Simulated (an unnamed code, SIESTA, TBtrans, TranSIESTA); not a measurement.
# Green-function transport: Ir(111) with the stacking steps - - -

A study of how the conductance of Ir(111) with the stacking steps - - - changes with the level of theory. The current runs along the third cell vector; the first and last atoms are layers of the leads.

Method: PBE, numerical atomic orbitals (DZP), PseudoDojo norm-conserving files converted to PSML; other levels are named step by step, in the first sound run; inputs show where later runs differ, in SIESTA 5.4.2, TranSIESTA 5.4.2, TBtrans 5.4.2 and the unnamed code.

## (1) The structure

The cell holds 15 atoms: 15 Ir. Its edges and angles: a = 2.737 Å, b = 2.737 Å, c = 33.515 Å, α = 90.0°, β = 90.0°, γ = 60.0°. Regions: left electrode layer, 3 atoms (3 Ir); scattering region, 9 atoms (9 Ir); right electrode layer, 3 atoms (3 Ir). The structure's axis is c.

Structure file:

```
Ir
1.0
     2.73650    0.00000    0.00000
     1.36825    2.36988    0.00000
     0.00000    0.00000   33.51518
Ir
15
Direct
  0.00000 0.00000 0.03333
  0.33333 0.33333 0.10000
  0.66667 0.66667 0.16667
  0.00000 0.00000 0.23333
  0.33333 0.33333 0.30000
  0.66667 0.66667 0.36667
  0.33333 0.33333 0.43333
  0.00000 0.00000 0.50000
  0.66667 0.66667 0.56667
  0.00000 0.00000 0.63333
  0.33333 0.33333 0.70000
  0.66667 0.66667 0.76667
  0.00000 0.00000 0.83333
  0.33333 0.33333 0.90000
  0.66667 0.66667 0.96667
```

## (2) Bulk run of the lead

The half-infinite leads enter through self-energies, which come from the Hamiltonian of one bulk principal layer. This run also gives the lead's Fermi level, to which the junction is matched.

Input file ELEC.fdf:

```
SystemLabel ELEC
NumberOfAtoms 3
NumberOfSpecies 1
%block ChemicalSpeciesLabel
  1 77 Ir
%endblock ChemicalSpeciesLabel
LatticeConstant 1.0 Ang
%block LatticeVectors
  2.736503 0.000000 0.000000
  1.368252 2.369881 0.000000
  0.000000 0.000000 6.703037
%endblock LatticeVectors
AtomicCoordinatesFormat Ang
%block AtomicCoordinatesAndAtomicSpecies
  0.000000 0.000000 1.117173 1
  1.368252 0.789960 3.351518 1
  2.736503 1.579921 5.585864 1
%endblock AtomicCoordinatesAndAtomicSpecies
XC.Functional GGA
XC.Authors PBE
PAO.BasisSize DZP
PAO.EnergyShift 0.01 Ry
PAO.SplitNorm 0.15
Mesh.Cutoff 300 Ry
ElectronicTemperature 300 K
Spin non-polarized
MaxSCFIterations 200
SCF.MustConverge true
SCF.DM.Tolerance 0.0001
SCF.H.Tolerance 0.001 eV
SCF.Mixer.Method Pulay
SCF.Mixer.Weight 0.05
SCF.Mixer.History 10
WriteMullikenPop 1
%block kgrid.MonkhorstPack
  10 0 0 0.0
  0 10 0 0.0
  0 0 14 0.0
%endblock kgrid.MonkhorstPack
Diag.ParallelOverK true
TS.HS.Save true
```

Launch:

```console
$ OMP_NUM_THREADS=1 mpirun -n 4 siesta ELEC.fdf > dzp.lead.out
```

Output:

```text
[set-up: chosen lines alone; mixer, timer, moment and ruler lines and repeats of a warning are left out throughout]
                           *  WELCOME TO SIESTA  *
reinit: Reading from file ELEC.fdf
reinit: System Label: ELEC
Semicore shell(s) with  8 electrons included in the valence for Ir
%block PAO.Basis                 # Define Basis set
# WARNING: This information might be incomplete!
Ir                    5                    # Species label, number of l-shells
 n=5   0   1                         # n, l, Nzeta
   2.552
   1.000
 n=6   0   2                         # n, l, Nzeta
   5.960      4.325
   1.000      1.000
 n=5   1   1                         # n, l, Nzeta
   3.009
   1.000
 n=6   1   1                         # n, l, Nzeta
   5.960
   1.000
 n=5   2   2                         # n, l, Nzeta
   4.830      3.273
   1.000      1.000
%endblock PAO.Basis
siesta: System type = bulk
initatomlists: Number of atoms, orbitals, and projectors:      3    57    96
redata: Spin configuration                          = none
redata: Mesh Cutoff                                 =   300.0000 Ry
redata: Max. number of SCF Iter                     =      200
Total number of electrons:    51.000000
siesta: k-grid: Number of k-points = 760
Attempting to read DM from file... Failed...
InitMesh: MESH = 30 x 30 x 72 = 64800
InitMesh: Mesh cutoff (required, used) =   300.000   318.877 Ry
[...]
iscf     Eharris(eV)        E_KS(eV)     FreeEng(eV)     dDmax    Ef(eV) dHmax(eV)
   scf:    1    -9450.890556    -9392.293867    -9392.298752  1.847895  0.755101  8.622790
   scf:    2    -9394.086833    -9393.201112    -9393.206111  0.062303  0.562540  7.822397
   scf:    3    -9399.392249    -9397.331845    -9397.338547  0.584366 -1.341195  0.091643
   scf:    4    -9397.335403    -9397.334639    -9397.341278  0.014755 -1.286039  0.225988
   scf:    5    -9397.340208    -9397.337570    -9397.344208  0.020800 -1.313720  0.012367
   scf:    6    -9397.337230    -9397.337438    -9397.344041  0.002280 -1.304070  0.050246
   scf:    7    -9397.337673    -9397.337591    -9397.344213  0.003571 -1.316808  0.007224
   scf:    8    -9397.337596    -9397.337593    -9397.344212  0.000196 -1.317236  0.006413
   scf:    9    -9397.337593    -9397.337593    -9397.344214  0.000697 -1.319376  0.000790
mix: Pulay -- inversion failed, > SVD [rank/size] 4 / 8
   scf:   10    -9397.337593    -9397.337593    -9397.344214  0.000107 -1.318980  0.002190
   scf:   11    -9397.337593    -9397.337593    -9397.344214  0.000058 -1.319153  0.001757
   scf:   12    -9397.337593    -9397.337593    -9397.344214  0.000137 -1.319542  0.000893
   scf:   13    -9397.337592    -9397.337593    -9397.344214  0.000099 -1.319856  0.000010
SCF Convergence by DM+H criterion
max |DM_out - DM_in|         :     0.0000986522
max |H_out - H_in|      (eV) :     0.0000102162
SCF cycle converged after 13 iterations
[...]
siesta: E_KS(eV) =            -9397.3376
[...]
Max    0.000011    constrained
[...]
siesta: Final energy (eV):
siesta:  Band Struct. =   -1629.778564
siesta:       Kinetic =    2622.055575
siesta:       Hartree =    1211.945550
siesta:         Edftu =       0.000000
siesta:       Eso     =       0.000000
siesta:    Ext. field =       0.000000
siesta:         Exch. =   -1671.471693
siesta:         Corr. =    -111.625447
siesta:     Bulk bias =       0.000000
siesta:   Exch.-corr. =   -1783.097141
siesta:  Ion-electron =   -5404.592903
siesta:       Ion-ion =   -6043.648674
siesta:       Ekinion =       0.000000
siesta: D3 dispersion =       0.000000
siesta:         Total =   -9397.337593
siesta:         Fermi =      -1.319856
[...]
WARNING: BASIS_ENTHALPY and BASIS_HARRIS_ENTHALPY files are deprecated. They will be removed in future releases.
[...]
Mulliken Atomic Populations:
Atom #   charge [q] valence [e]  Species
     1     0.000000   17.000000  Ir
     2    -0.000000   17.000000  Ir
     3     0.000000   17.000000  Ir
--------------------
 Total     0.000000
[...]
Job completed
Job completed
```

The job ended after 19 s (4 MPI ranks of Intel Xeon Platinum 8559C (Emerald Rapids), shared host; peak memory 0.71 GiB).

This step gave:

- free energy: -9397.3442 eV
- Fermi energy: -1.320 eV
- orbitals: 57
- largest coupling past the next principal layer: 0 eV

SIESTA lists orbital radii in bohr. The longest on the lead's atoms, 5.96 bohr, is 3.15 Å, so two such orbitals overlap up to 6.31 Å; the nearest atoms of layers two apart are 9.08 Å apart. The projectors of the pseudopotentials let the Hamiltonian reach a little farther than the overlap.

The open system couples each principal layer to its neighbours alone. The stored Hamiltonian has no element past the next layer.

## (3) Self-consistent junction, 0 V, case PBE, DZP

This step: PBE, numerical atomic orbitals (DZP), PseudoDojo norm-conserving files converted to PSML; open system by non-equilibrium Green functions (TranSIESTA 5.4.2).

The scattering region is made self-consistent with the leads attached; the density comes from a contour in the complex plane, and the charge is free to flow in or out.

Input file DEV.fdf:

```
SystemLabel DEV
NumberOfAtoms 15
NumberOfSpecies 1
%block ChemicalSpeciesLabel
  1 77 Ir
%endblock ChemicalSpeciesLabel
LatticeConstant 1.0 Ang
%block LatticeVectors
  2.736503 0.000000 0.000000
  1.368252 2.369881 0.000000
  0.000000 0.000000 33.515183
%endblock LatticeVectors
AtomicCoordinatesFormat Ang
%block AtomicCoordinatesAndAtomicSpecies
  0.000000 0.000000 1.117173 1
  1.368252 0.789960 3.351518 1
  2.736503 1.579921 5.585864 1
  0.000000 0.000000 7.820209 1
  1.368252 0.789960 10.054555 1
  2.736503 1.579921 12.288900 1
  1.368252 0.789960 14.523246 1
  0.000000 0.000000 16.757592 1
  2.736503 1.579921 18.991937 1
  0.000000 0.000000 21.226283 1
  1.368252 0.789960 23.460628 1
  2.736503 1.579921 25.694974 1
  0.000000 0.000000 27.929319 1
  1.368252 0.789960 30.163665 1
  2.736503 1.579921 32.398010 1
%endblock AtomicCoordinatesAndAtomicSpecies
XC.Functional GGA
XC.Authors PBE
PAO.BasisSize DZP
PAO.EnergyShift 0.01 Ry
PAO.SplitNorm 0.15
Mesh.Cutoff 300 Ry
ElectronicTemperature 300 K
Spin non-polarized
MaxSCFIterations 200
SCF.MustConverge true
SCF.DM.Tolerance 0.002
SCF.H.Tolerance 0.03 eV
TS.SCF.DM.Tolerance 0.0001
TS.SCF.H.Tolerance 2.205e-04 Ry
SCF.Mixer.Method Pulay
SCF.Mixer.Weight 0.05
SCF.Mixer.History 10
WriteMullikenPop 1
%block kgrid.MonkhorstPack
  10 0 0 0.0
  0 10 0 0.0
  0 0 2 0.0
%endblock kgrid.MonkhorstPack
%block TS.Elecs
  Left
  Right
%endblock TS.Elecs
%block TS.Elec.Left
  HS ELEC.TSHS
  chemical-potential Left
  semi-inf-direction -A3
  electrode-position 1
  bulk true
  Eta 0.0001 eV
  Out-of-core true
  tbt.Out-of-core false
%endblock TS.Elec.Left
%block TS.Elec.Right
  HS ELEC.TSHS
  chemical-potential Right
  semi-inf-direction +A3
  electrode-position end -1
  bulk true
  Eta 0.0001 eV
  Out-of-core true
  tbt.Out-of-core false
%endblock TS.Elec.Right
%block TS.ChemPots
  Left
  Right
%endblock TS.ChemPots
%block TS.ChemPot.Left
  mu V/2
  contour.eq
    begin
      C-Left
      T-Left
    end
%endblock TS.ChemPot.Left
%block TS.Contour.C-Left
  part circle
  from -120.0 eV + V/2 to -10 kT + V/2
  points 40
  method g-legendre
%endblock TS.Contour.C-Left
%block TS.Contour.T-Left
  part tail
  from prev to inf
  points 10
  method g-fermi
%endblock TS.Contour.T-Left
%block TS.ChemPot.Right
  mu -V/2
  contour.eq
    begin
      C-Right
      T-Right
    end
%endblock TS.ChemPot.Right
%block TS.Contour.C-Right
  part circle
  from -120.0 eV - V/2 to -10 kT - V/2
  points 40
  method g-legendre
%endblock TS.Contour.C-Right
%block TS.Contour.T-Right
  part tail
  from prev to inf
  points 10
  method g-fermi
%endblock TS.Contour.T-Right
TS.Elecs.Neglect.Principal true
TS.Contours.Eq.Pole 2.5 eV
%block TS.Contours.nEq
  neq
%endblock TS.Contours.nEq
%block TS.Contour.nEq.neq
  part line
  from -|V|/2 - 5 kT to |V|/2 + 5 kT
  delta 0.02 eV
  method mid-rule
%endblock TS.Contour.nEq.neq
Diag.ParallelOverK true
SaveElectrostaticPotential true
DM.UseSaveDM true
SolutionMethod transiesta
TS.Voltage 0 eV
TS.SCF.dQ.Converge false
TS.Contours.nEq.Eta 0.005 eV
```

Launch:

```console
$ OMP_NUM_THREADS=1 mpirun -n 4 siesta DEV.fdf > dzp.scf0.out
```

Output:

```text
[set-up: chosen lines alone; mixer, timer, moment and ruler lines and repeats of a warning are left out throughout]
                           *  WELCOME TO SIESTA  *
reinit: Reading from file DEV.fdf
reinit: System Label: DEV
Semicore shell(s) with  8 electrons included in the valence for Ir
# WARNING: This information might be incomplete!
siesta: System type = bulk
initatomlists: Number of atoms, orbitals, and projectors:     15   285   480
redata: Spin configuration                          = none
redata: Mesh Cutoff                                 =   300.0000 Ry
redata: Max. number of SCF Iter                     =      200
Total number of electrons:   255.000000
siesta: k-grid: Number of k-points = 116
Electrode: Left has very few k-points in the semi-infinite direction, at least 20 is recommended.
ts: Voltage                                         =    0.0000 Volts
ts: Electronic temperature                          =  300.000000 K
ts: Solution method                                 =    BTD
ts:           >> Electrodes <<
ts: >> Left
ts:   Semi-infinite direction for electrode         = negative wrt. E3
ts:   Chemical shift                                =    0.000000 eV
ts:   Electronic temperature                        =  300.000000 K
ts:   Bulk H, S in electrode region                 =    T
ts: >> Right
ts:   Semi-infinite direction for electrode         = positive wrt. E3
ts:   Chemical shift                                =    0.000000 eV
ts:   Electronic temperature                        =  300.000000 K
ts:   Bulk H, S in electrode region                 =    T
ts:            >> Residual contour <<
ts:    Number of poles                              =   16
ts:          >> Equilibrium contour <<
 Left principal cell is perfect!
 Right principal cell is perfect!
Attempting to read DM, EDM from TSDE file... Failed...
Attempting to read DM from file... Failed...
transiesta: Initialization run using siesta
InitMesh: MESH = 30 x 30 x 360 = 324000
InitMesh: Mesh cutoff (required, used) =   300.000   318.877 Ry
[...]
iscf     Eharris(eV)        E_KS(eV)     FreeEng(eV)     dDmax    Ef(eV) dHmax(eV)
   scf:    1   -47252.741024   -46960.862100   -46960.884566  1.860153  0.784227 23.760583
   scf:    2   -46691.860565   -46877.412023   -46877.439884  0.152264  0.130017175.120260
   scf:    3   -46835.960441   -46948.739714   -46948.762428  0.152785  0.575550 89.883652
   scf:    4   -46953.220562   -46951.371628   -46951.393878  0.046298  0.754084 77.093405
   scf:    5   -46982.935154   -46974.283734   -46974.313204  0.607723 -2.425731 63.162899
   scf:    6   -46961.883223   -46982.832391   -46982.859699  0.083716 -2.470382 33.722916
   scf:    7   -46978.353274   -46985.302913   -46985.331604  0.058721 -2.530577 20.135341
   scf:    8   -46985.648862   -46985.483190   -46985.511857  0.001926 -2.529521 18.768682
   scf:    9   -46986.940687   -46986.538090   -46986.566532  0.014379 -2.538264  4.649981
   scf:   10   -46985.227411   -46986.243631   -46986.271845  0.014400 -2.547862 10.987072
   scf:   11   -46985.970909   -46986.112615   -46986.140821  0.002200 -2.552095 12.793445
   scf:   12   -46986.744414   -46986.591769   -46986.620243  0.008307 -2.547012  2.367193
   scf:   13   -46986.512800   -46986.592353   -46986.621067  0.009097 -2.565210  2.708178
   scf:   14   -46986.613939   -46986.615039   -46986.643704  0.002898 -2.565774  0.074440
   scf:   15   -46986.615042   -46986.615079   -46986.643740  0.000373 -2.565075  0.096657
   scf:   16   -46986.615110   -46986.615098   -46986.643761  0.000443 -2.566581  0.050271
   scf:   17   -46986.615114   -46986.615106   -46986.643767  0.000108 -2.566819  0.041086
   scf:   18   -46986.615109   -46986.615111   -46986.643771  0.000392 -2.568342  0.011812
SCF Convergence by DM+H criterion
max |DM_out - DM_in|         :     0.0003915192
max |H_out - H_in|      (eV) :     0.0118117462
SCF cycle converged after 18 iterations
[...]
*  WELCOME TO TRANSIESTA  *
[...]
transiesta: Charge distribution, target =    255.00000
Total charge                  [Q]  :    255.00000
Device                        [D]  :    152.50774
Left                          [E1] :    50.50745
Left                 / device [C1] :     0.49180
Right                         [E2] :    50.50665
Right                / device [C2] :     0.49264
Other                         [O]  :      0.49372
Excess charge                [dQ]  :  5.11591E-13
ts-q:         D        E1        C1        E2        C2         dQ
ts-q:   152.424    50.507     0.501    50.507     0.497 -0.697E-01
[...]
iscf     Eharris(eV)        E_KS(eV)     FreeEng(eV)     dDmax    Ef(eV) dHmax(eV)
ts-scf:    1   -53174.356572   -53174.684611   -53174.684611  0.005771 -2.568342  5.266669
ts-q:   154.412    50.507     0.555    50.507     0.556  0.203E+01
ts-scf:    2   -52965.383054   -53145.275829   -53145.275829  0.092307 -2.568342114.058317
ts-q:   152.494    50.507     0.484    50.507     0.489 -0.259E-01
ts-scf:    3   -53168.166921   -53174.352525   -53174.352525  0.088366 -2.568342  1.298586
ts-q:   152.498    50.507     0.496    50.507     0.491 -0.762E-02
ts-scf:    4   -53174.888532   -53174.625978   -53174.625978  0.007154 -2.568342  1.174410
ts-q:   152.499    50.507     0.495    50.507     0.495 -0.380E-02
ts-scf:    5   -53174.756456   -53174.693930   -53174.693930  0.002475 -2.568342  0.748294
ts-q:   152.501    50.507     0.495    50.507     0.494 -0.288E-02
ts-scf:    6   -53174.673210   -53174.683297   -53174.683297  0.000809 -2.568342  0.361773
ts-q:   152.503    50.507     0.494    50.507     0.494 -0.825E-03
ts-scf:    7   -53174.674906   -53174.677795   -53174.677795  0.000497 -2.568342  0.201025
ts-q:   152.508    50.507     0.493    50.507     0.493  0.201E-02
ts-scf:    8   -53174.623581   -53174.649128   -53174.649128  0.000532 -2.568342  0.128057
ts-q:   152.507    50.507     0.493    50.507     0.493  0.866E-03
ts-scf:    9   -53174.642664   -53174.646622   -53174.646622  0.000087 -2.568342  0.045547
ts-q:   152.506    50.507     0.493    50.507     0.493 -0.544E-04
ts-scf:   10   -53174.640679   -53174.644243   -53174.644243  0.000097 -2.568342  0.023736
ts-q:   152.507    50.507     0.493    50.507     0.493  0.681E-03
ts-scf:   11   -53174.653847   -53174.648588   -53174.648588  0.000096 -2.568342  0.033705
ts-q:   152.507    50.507     0.493    50.507     0.493  0.523E-03
ts-scf:   12   -53174.661625   -53174.655207   -53174.655207  0.000140 -2.568342  0.012725
ts-q:   152.507    50.507     0.493    50.507     0.493  0.433E-03
ts-scf:   13   -53174.661735   -53174.658528   -53174.658528  0.000065 -2.568342  0.001662
SCF Convergence by DM+H criterion
max |DM_out - DM_in|         :     0.0000652418
max |H_out - H_in|      (eV) :     0.0016616315
     Q(TS) - Q(dev)          :     0.0004331199
SCF cycle converged after 13 iterations
[...]
siesta: E_KS(eV) =           -46986.5993
[...]
Max    0.305927    constrained
[...]
Max    0.305927    constrained
[...]
transiesta: Charge distribution, target =    255.00000
Total charge                  [Q]  :    255.00043
Device                        [D]  :    152.50650
Left                          [E1] :    50.50745
Left                 / device [C1] :     0.49293
Right                         [E2] :    50.50665
Right                / device [C2] :     0.49318
Other                         [O]  :      0.49372
Excess charge                [dQ]  :  4.33120E-04
[...]
siesta: Final energy (eV):
siesta:  Band Struct. =   -8471.048325
siesta:       Kinetic =   13110.879444
siesta:       Hartree =    5737.704871
siesta:         Edftu =       0.000000
siesta:       Eso     =       0.000000
siesta:    Ext. field =       0.000000
siesta:         Exch. =   -8357.428132
siesta:         Corr. =    -558.129889
siesta:     Bulk bias =       0.000000
siesta:   Exch.-corr. =   -8915.558021
siesta:  Ion-electron =  -26701.576763
siesta:       Ion-ion =  -30218.048859
siesta:       Ekinion =       0.000000
siesta: D3 dispersion =       0.000000
siesta:         Total =  -46986.599327
ts:         E-dN  =       0.000000
ts:     Band Stru =   -5082.138267
ts:       Kinetic =    7877.274588
ts:      Ion-elec =  -27656.031108
ts:         Total =  -53174.658528
siesta:         Fermi =      -2.568342
siesta: Atomic forces (eV/Ang):
siesta:      1    0.000003    0.000001   -0.000495
siesta:      2   -0.000003    0.000003   -0.006946
siesta:      3    0.000001   -0.000004    0.046448
siesta:      4    0.000001    0.000000    0.054464
siesta:      5   -0.000000    0.000005   -0.213599
siesta:      6   -0.000033   -0.000025    0.002241
siesta:      7    0.000002    0.000006    0.305912
siesta:      8   -0.000005   -0.000003   -0.305927
siesta:      9    0.000040    0.000018   -0.001988
siesta:     10   -0.000003   -0.000002    0.213393
siesta:     11   -0.000003    0.000003   -0.115808
siesta:     12    0.000004   -0.000002    0.040174
siesta:     13    0.000000    0.000000   -0.016925
siesta:     14   -0.000006    0.000002   -0.000989
siesta:     15    0.000003   -0.000003    0.000043
siesta: ----------------------------------------
siesta:    Tot   -0.000000    0.000000   -0.000001
[...]
WARNING: BASIS_ENTHALPY and BASIS_HARRIS_ENTHALPY files are deprecated. They will be removed in future releases.
[...]
Mulliken Atomic Populations:
Atom #   charge [q] valence [e]  Species
     1     0.000296   16.999704  Ir
     2     0.000152   16.999848  Ir
     3    -0.001229   17.001229  Ir
     4     0.000737   16.999263  Ir
     5     0.007934   16.992066  Ir
     6    -0.016625   17.016625  Ir
     7     0.008655   16.991345  Ir
     8     0.008603   16.991397  Ir
     9    -0.016570   17.016570  Ir
    10     0.007964   16.992036  Ir
    11     0.000270   16.999730  Ir
    12    -0.000523   17.000523  Ir
    13    -0.000126   17.000126  Ir
    14     0.000290   16.999710  Ir
    15    -0.000261   17.000261  Ir
--------------------
 Total    -0.000433
[...]
Job completed
Job completed
```

Elapsed: 2.3 min, on 4 MPI ranks; peak memory 1 GiB.

Numbers from this step:

```
orbitals                         : 285
excess charge of the open region : 4.33e-4 e
```

The open region is not held to a fixed charge; it ends 4.3e-4 electron over neutrality, which is small.

(Part 1 of 4 ends here.)

[Logs are printed without paths, hosts, clocks, repeated set-up lines and the standing remarks that a program may print on its own settings, such as how far it seeks lower states.]

[Hosts, paths, dates, database ids (printed as entryN), source tags and the programs' standing remarks are cut or masked in the printed files.]

[The hand estimate by Mott's formula is printed only where it lies within 25 % of the full integral.]
